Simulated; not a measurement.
# SiC/MoS2/Hf: a contact from a semiconductor to a metal, part 3 of 5

Aim: where the metal's Fermi level sits in the semiconductor's gap in SiC/MoS2/Hf, and what the stack passes. The semiconductor is SiC zinc blende(111), undoped, with its far face capped by hydrogen, and the metal is Hf hcp(0001), with MoS2 3R layers between them (two layers in the relaxed core). After relaxation the nearest pair at the metal is Hf–S at 2.60 Å, along the normal. The common net has a side of 3.097 Å, which strains the semiconductor by +0.0 %, the layer between by -2.3 % and the metal by -3.2 %, against typed lattice constants near PBE's. The first steps treat the bulk crystals alone.

PBE+D3(BJ) DFT, plane waves, PAW files (the session's first sound run).

So far. Step 4 (Relaxing the interfaces): The largest force component on a free atom ends at 0.0075 eV/Å. At one or more of this run's solves the program warned of density in the dipole ramp over its bound, where dipole, forces and levels can be off.

## Step 5: T(E) from the semiconductor into the metal, atomic planes in the barrier 3, gap between the electrodes 8.11 Å

This step: PBE DFT, plane waves, PAW files; ballistic transmission by layer matching between semi-infinite leads.

System of this step: SiC/MoS2/Hf. The cell holds 30 atoms: 7 C, 7 Si, 2 S, 1 Mo, 12 Hf and 1 H. Its edges and angles: a = 3.097 Å, b = 3.097 Å, c = 66.914 Å, α = 90.0°, β = 90.0°, γ = 120.0°. Regions: left electrode, 14 atoms (7 C and 7 Si); barrier, 3 atoms (2 S and 1 Mo); right electrode, 12 atoms (12 Hf). Vacuum lies along c.

The semiconductor is one lead and the metal the other. The lead's open channels mark its band edges against the Fermi level.

File input.yaml:

```yaml
crystal:
  lattice:
    - [3.097, 0.0, 0.0]
    - [-1.5485, 2.6820806755, 0.0]
    - [0.0, 0.0, 66.9138383974]
  atoms:
    - { symbol: C, position: [0.66666667, 0.33333333, 0.1210511935] }
    - { symbol: Si, position: [0.0, 0.0, 0.1303561213] }
    - { symbol: C, position: [0.0, 0.0, 0.1585226095] }
    - { symbol: Si, position: [0.33333333, 0.66666667, 0.1678275373] }
    - { symbol: C, position: [0.33333333, 0.66666667, 0.1959940255] }
    - { symbol: Si, position: [0.66666667, 0.33333333, 0.2052989533] }
    - { symbol: C, position: [0.66666667, 0.33333333, 0.2334654415] }
    - { symbol: Si, position: [0.0, 0.0, 0.2427703693] }
    - { symbol: C, position: [0.0, 0.0, 0.2709368575] }
    - { symbol: Si, position: [0.33333333, 0.66666667, 0.2802417853] }
    - { symbol: C, position: [0.33333333, 0.66666667, 0.3084082735] }
    - { symbol: Si, position: [0.66666667, 0.33333333, 0.3177132013] }
    - { symbol: C, position: [0.66666667, 0.33333333, 0.3462641092] }
    - { symbol: Si, position: [0.0, 0.0, 0.3548137837] }
    - { symbol: S, position: [0.0, 0.0, 0.3880576112] }
    - { symbol: Mo, position: [0.66666667, 0.33333333, 0.4127981635] }
    - { symbol: S, position: [0.0, 0.0, 0.4370931646] }
    - { symbol: Hf, position: [0.0, 0.0, 0.4759728496] }
    - { symbol: Hf, position: [0.33333333, 0.66666667, 0.5136856158] }
    - { symbol: Hf, position: [0.0, 0.0, 0.5520291349] }
    - { symbol: Hf, position: [0.33333333, 0.66666667, 0.590180104] }
    - { symbol: Hf, position: [0.0, 0.0, 0.6283310732] }
    - { symbol: Hf, position: [0.33333333, 0.66666667, 0.6664820424] }
    - { symbol: Hf, position: [0.0, 0.0, 0.7046330116] }
    - { symbol: Hf, position: [0.33333333, 0.66666667, 0.7427839807] }
    - { symbol: Hf, position: [0.0, 0.0, 0.7809349499] }
    - { symbol: Hf, position: [0.33333333, 0.66666667, 0.8190859191] }
    - { symbol: Hf, position: [0.0, 0.0, 0.8572368883] }
    - { symbol: Hf, position: [0.33333333, 0.66666667, 0.8953878575] }
    - { symbol: H, position: [0.66666667, 0.33333333, 0.1046121425] }
kpoints:
  mp_grid: { grid: [12, 12, 1] }
scf:
  occupations: { method: fermi_dirac, width: 0.1 }
  max_iter: 150
hamiltonian:
  xc: pbe
efield:
  axis: 3
  dipole_correction: true
output:
  transmission:
    kmesh: [18, 18]
    e_range: [-2.5, 2.5]
    de: 0.05
    leads: [[5, 7], [23, 25]]
  dos: { projected: true, e_range: [-6, 5], de: 0.05 }
  write_potential: true
  write_density: true
  volumetric_format: npy
  elf: true
```

Started as:

```
> dft run input.yaml --threads 4 --pin off --max-ram 16384MiB --backend cpu --events-out ev --progress --plain --runs-dir out
```

Numbers of over 12 decimals in the logs are rounded to 6 here.

What it wrote:

```text
[...]
Crystal: 30 atoms, lattice volume = 555.813 Å³
Basis set: ecut = 420 eV, 10831 PW (Γ)
Bands: 237, of which v1, the nominal top of the filled ones, is band 198 counted from 1 (197 counted from 0)
Symmetry: 6 space group operations
[...]
k-points: 19 of 144 (time reversal used)
[...]
SCF iter   1: F=—  HF=-201643.238454 eV  |F-HF|=—  |Δ(HF+E_count)|=         —  Δρ=1.18e-2  dr2=1.71e2  ethr=1.77e-3  p=-0.101 e·Å  D=-3.29e-2 V/Å  ΔV_dip=2.20 eV  dr2_dipole=1.38e1  V_vac-E_F(+/−)=4.76/2.63 eV  ⟨swp⟩=7.1  Hψ=18940  notcnv=0  defer=42
[...]
SCF iter  14: F=-201642.561877 eV  HF=-201642.561877 eV  |F-HF|=3.29e-8  |Δ(HF+E_count)|=   1.02e-8  Δρ=8.92e-7  dr2=3.44e-8  ethr=2.53e-11  p=-0.076 e·Å  D=-2.46e-2 V/Å  ΔV_dip=1.65 eV  dr2_dipole=5.49e-9  V_vac-E_F(+/−)=4.33/2.78 eV  ⟨swp⟩=15.9  Hψ=13421  notcnv=0
[...]
SCF 1 converged in 14 iterations: F = -201642.561877 eV  dr2 = 3.44e-8
[...]
transmission: 217 of 2146 steps passed
transmission: 433 of 2146 steps passed
[...]
transmission: 2146 of 2146 steps passed
WARN: The output density's exchange-correlation potential varies sharply where the density is thin. Do not read a vacuum level from v_tot or v_xc, or from such a field of the output density. On a cell that repeats whose density bears no net charge and no dipole along the vacuum's axis use v_es (v_loc + v_h of the components); under efield.dipole_correction with no amplitude use v_es + v_field, which holds any externa [...]
SCF converged after 14 iterations
Free energy (F): -201642.561877 eV
[...]
Internal energy: -201642.067005 eV  (E = F + TS)
E sigma→0 (E₀):  -201642.314441 eV
Entropy (-TS):   -0.494871 eV (-16.496 meV/atom)
Fermi energy:    13.114036 eV
Dipole field:    D = -0.024657 V/Å  (p = -0.075738 e·Å, saw-weighted, corrected)
Work function:   Φ+ = 4.3342 eV (in doubt: plateau slope 5.6e-1 eV/Å)   Φ− = 2.7743 eV
[...]
--- Band table (eV; the first three rows and the last of 19) ---
  k-point 0: bands = [... 194 lower, 13.8650, 13.8650, 13.8849, 14.0682, 14.1808, 14.2875, 14.2875, 14.2963, ... 35 higher]
  k-point 1: bands = [... 194 lower, 13.6572, 13.7907, 13.8167, 13.8238, 13.8592, 14.0154, 14.0561, 14.0926, ... 35 higher]
  k-point 2: bands = [... 194 lower, 13.2190, 13.2510, 13.3368, 13.4430, 13.5327, 13.6097, 13.7457, 13.7763, ... 35 higher]
  k-point 18: bands = [... 194 lower, 12.1448, 12.2734, 12.6557, 13.0344, 13.0412, 13.0845, 13.1080, 13.1717, ... 35 higher]
--- Transmission ---
  basis      : 73 plane waves across, 58 finite elements along
  points     : 37, standing for a mesh of 18 x 18
  energies   : 101 from -2.500000 to 2.500000 eV about the Fermi level, 0.050000 eV apart; the leads are filled to 0.000000 eV, and channels, transmission and decay are at 0.000000 eV
  crystal 0  : C1Si1, at the sites [5, 7], period 2.5074 Å, over 15.04 Å; its Hamiltonian steps by up to 143.4 meV: too much for a lead, lay more layers or, if its atoms are ordered, name the step of that order
    offset         : up to 0.0000 Å between an atom of the period and one for which it stands
    channels       : 2.777778e-2 a spin
    conductance    : none, the energies end too early or step too widely for 300 K: set another output.transmission.e_range or a lower de, or, where they end at an eighth of basis.ecutwfc, a higher one
    slowest decay  : 0.0749 /Å at (0.4444, 0.0556)
  crystal 1  : Hf2, at the sites [23, 25], period 5.1057 Å, over 25.53 Å; its Hamiltonian steps by up to 34.5 meV: too much for a lead, lay more layers or, if its atoms are ordered, name the step of that order
[...]
channels       : 5.925926e-1 a spin
[...]
slowest decay  : 0.0222 /Å at (0.1667, 0.0556)
  junction   : crystal 0 to crystal 1, 16.88 to 45.18 Å
    transmission   : 0.000000e0 a spin
[...]
```

Run time: 5.4 min. Hardware: 4 threads of Arm Neoverse V1, shared host; peak memory 4.5 GiB.

Reading the cycles: dr2 is the Hartree energy of the density residual (eV), the measure of convergence; HF is the Harris–Foulkes estimate of the energy, which meets the free energy F at convergence.

Numbers from this step:

```yaml
free_energy: -201642.5619 eV
fermi_energy: 13.11 eV
level_to_which_the_leads_are_filled: 0 eV from the Fermi level
transmission_at_the_fermi_level_a_spin_zone_mean: 0
channels_of_the_lower_lead: 0.02778
channels_of_the_upper_lead: 0.5926
potential_step_in_the_lower_lead: 143.4 meV
potential_step_in_the_upper_lead: 34.5 meV
```

One spin. Table of transmission, zone mean by energy, zero at the Fermi level:

energy (eV), transmission, zone mean and a bar:
```
    -2.50      0.045 ####
    -2.35      0.004 
    -2.25      0.000 
    -2.10      0.000 
    -1.95      0.000 
    -1.80      0.000 
    -1.70      0.000 
    -1.55      0.000 
    -1.40      0.000 
    -1.30      0.000 
    -1.15      0.000 
    -1.00      0.000 
    -0.90      0.000 
    -0.75      0.000 
    -0.60      0.000 
    -0.45      0.000 
    -0.35      0.000 
    -0.20      0.000 
    -0.05      0.000 
     0.00      0.000 
     0.05      0.000 
     0.20      0.000 
     0.35      0.000 
     0.45      0.000 
     0.60      0.001 
     0.75      0.009 #
     0.90      0.032 ###
     1.00      0.064 ######
     1.15      0.075 #######
     1.30      0.043 ####
     1.40      0.031 ###
     1.55      0.066 ######
     1.70      0.122 ############
     1.80      0.132 #############
     1.95      0.154 ###############
     2.05      0.308 ##############################
     2.10      0.306 ##############################
     2.25      0.263 ##########################
     2.35      0.221 ######################
     2.50      0.173 #################
```

One spin. Table of open channels, zone mean by energy, zero at the Fermi level:

```tsv
energy (eV)	lower lead	upper lead
-2.50	0.972	0.593
-2.35	0.75	0.583
-2.25	0.657	0.657
-2.10	0.565	0.590
-1.95	0.435	0.497
-1.80	0.287	0.515
-1.70	0.194	0.565
-1.55	0.0463	0.664
-1.40	0	0.830
-1.30	0	1.05
-1.15	0	1.23
-1.00	0	1.31
-0.90	0	1.34
-0.75	0	1.34
-0.60	0	0.861
-0.45	0	0.407
-0.35	0	0.519
-0.20	0	0.463
-0.05	0.00926	0.667
0.00	0.0278	0.593
0.05	0.0278	0.667
0.20	0.0648	1.02
0.35	0.120	1.25
0.45	0.120	1.41
0.60	0.139	1.35
0.75	0.176	1.22
0.90	0.231	1.29
1.00	0.306	1.18
1.15	0.306	1.04
1.30	0.343	0.809
1.40	0.343	0.821
1.55	0.472	0.840
1.70	0.528	0.978
1.80	0.528	0.997
1.95	0.602	1.07
2.10	0.602	1.13
2.25	0.713	1.11
2.35	0.769	1.11
2.50	0.861	0.997
```

Projected DOS an atom over height of the atomic layer and energy from the Fermi level. Layers: H C Si C Si C Si C Si C Si C Si C Si S Mo S Hf Hf Hf Hf Hf Hf Hf Hf Hf Hf Hf Hf; projections on atoms miss part of the total, and the computed bands can run out at the top of the range; a column is the mean of 2 neighbouring layers, the last of those left over.

Ten even steps from '0' (0.00 states/eV) to '9' (1.55 states/eV), each cell a mean:
```
010000000211111
010001000322222
111111221433335
112221231433335
010111111334435
001100113544446
000001127777776
000000016777776
000000028899999
000000024878889
000000013643347
000000001788887
000000000677778
100000001444444
112210004655554
233322015555555
233333116344444
143333224233332
233333335111211
233333333111111
222222335100000
222222324000000
```
Columns: height of the atomic layer (Å) from 7.55 to 58.6 (not evenly spaced); rows upwards: energy from the Fermi level (eV) from -6 to 5.05.

ELF in the ca plane at fractional y = 1.000, with atoms of Si and C and S and Hf within 0.2 Å of it. It is the smooth field of the valence electrons, not physical close to the nuclei.

Values, 5 rows by 16 columns, each cell a mean:
```
0.00 0.00 0.00 0.00 0.00 0.00 0.05 0.37 0.33 0.78 0.60 0.35 0.11 0.17 0.16 0.41
0.00 0.00 0.00 0.00 0.00 0.06 0.26 0.58 0.61 0.36 0.71 0.36 0.55 0.61 0.33 0.73
0.00 0.00 0.00 0.00 0.00 0.13 0.47 0.57 0.57 0.14 0.44 0.35 0.73 0.76 0.40 0.68
0.00 0.00 0.00 0.00 0.00 0.03 0.15 0.55 0.57 0.52 0.78 0.36 0.39 0.47 0.28 0.70
0.00 0.00 0.00 0.00 0.00 0.00 0.03 0.27 0.29 0.82 0.43 0.34 0.05 0.09 0.13 0.29
```
Columns run along c (16.0 Å, from fractional 0.01 to 0.25 of the cell), rows up along a (3.1 Å). Atoms in or near the plane, at fractional coordinates: Si at (0.13, 0.00), C at (0.16, 0.00), Si at (0.24, 0.00).

Valence density in the ca plane at fractional y = 1.000, with atoms of Si and C and S and Hf within 0.2 Å of it. It is the smooth field of the valence electrons, not physical close to the nuclei.

Values in e/Å³, 5 rows by 16 columns, each cell a mean:
```
 1  1  0  0  0  0  0  0  1  1  0  1  1  1  5 11
 0  0  0  0  0  0  0  0  0  1  0  0  0  0  0  1
 0  0  0  0  1  0  0  0  0  0  1  1  0  0  0  0
 0  1  0  0  0  0  0  0  0  1  0  0  1  0  1  2
 1  2  0  0  0  0  0  0  1  1  0  1  1  1  7 16
```
Columns run along c (16.0 Å, from fractional 0.25 to 0.49 of the cell), rows up along a (3.1 Å). Atoms in or near the plane, at fractional coordinates: C at (0.27, 0.00), Si at (0.35, 0.00), S at (0.39, 0.00), S at (0.44, 0.00), Hf at (0.48, 0.00).

Electrostatic potential energy in the ca plane at fractional y = 1.000, with atoms of Si and C and S and Hf within 0.2 Å of it. With pseudopotentials it is smooth inside the atoms' cores, unlike the true potential.

Values in eV, 5 rows by 16 columns, each cell a mean:
```
 17  17  17  17  17  17  16   2 -30  -1 -18  14  15  13  12 -19
 17  17  17  17  17  17  16  12   6  13   8  10  12   8  13   8
 17  17  17  17  17  16  16  13  13  14   7   7  10   4  12  11
 17  17  17  17  17  17  16  11  -4  11   5  12  14  10  13   1
 17  17  17  17  17  17  16  -2 -37  -7 -28  14  16  14  12 -25
```
Columns run along c (16.0 Å, from fractional 0.01 to 0.25 of the cell; values clipped at the 3rd and 97th percentile), rows up along a (3.1 Å). Atoms in or near the plane, at fractional coordinates: Si at (0.13, 0.00), C at (0.16, 0.00), Si at (0.24, 0.00).

The semiconductor's channels close between -1.50 and -0.15 eV. In the worse lead the potential repeats within 143 meV, which the program flags as too much for a lead, so a field runs through the lead, as a polar stacking gives, or the lead is short. At one or more of this run's solves the program warned of density in the dipole ramp over its bound, where dipole, forces and levels can be off.

(Continued in part 4 of 5.)

[Logs are printed without paths, hosts, clocks, repeated set-up lines and the standing remarks that a program may print on its own settings, such as how far it seeks lower states.]

[Hosts, paths, dates, database ids (printed as entryN), source tags and the programs' standing remarks are cut or masked in the printed files.]
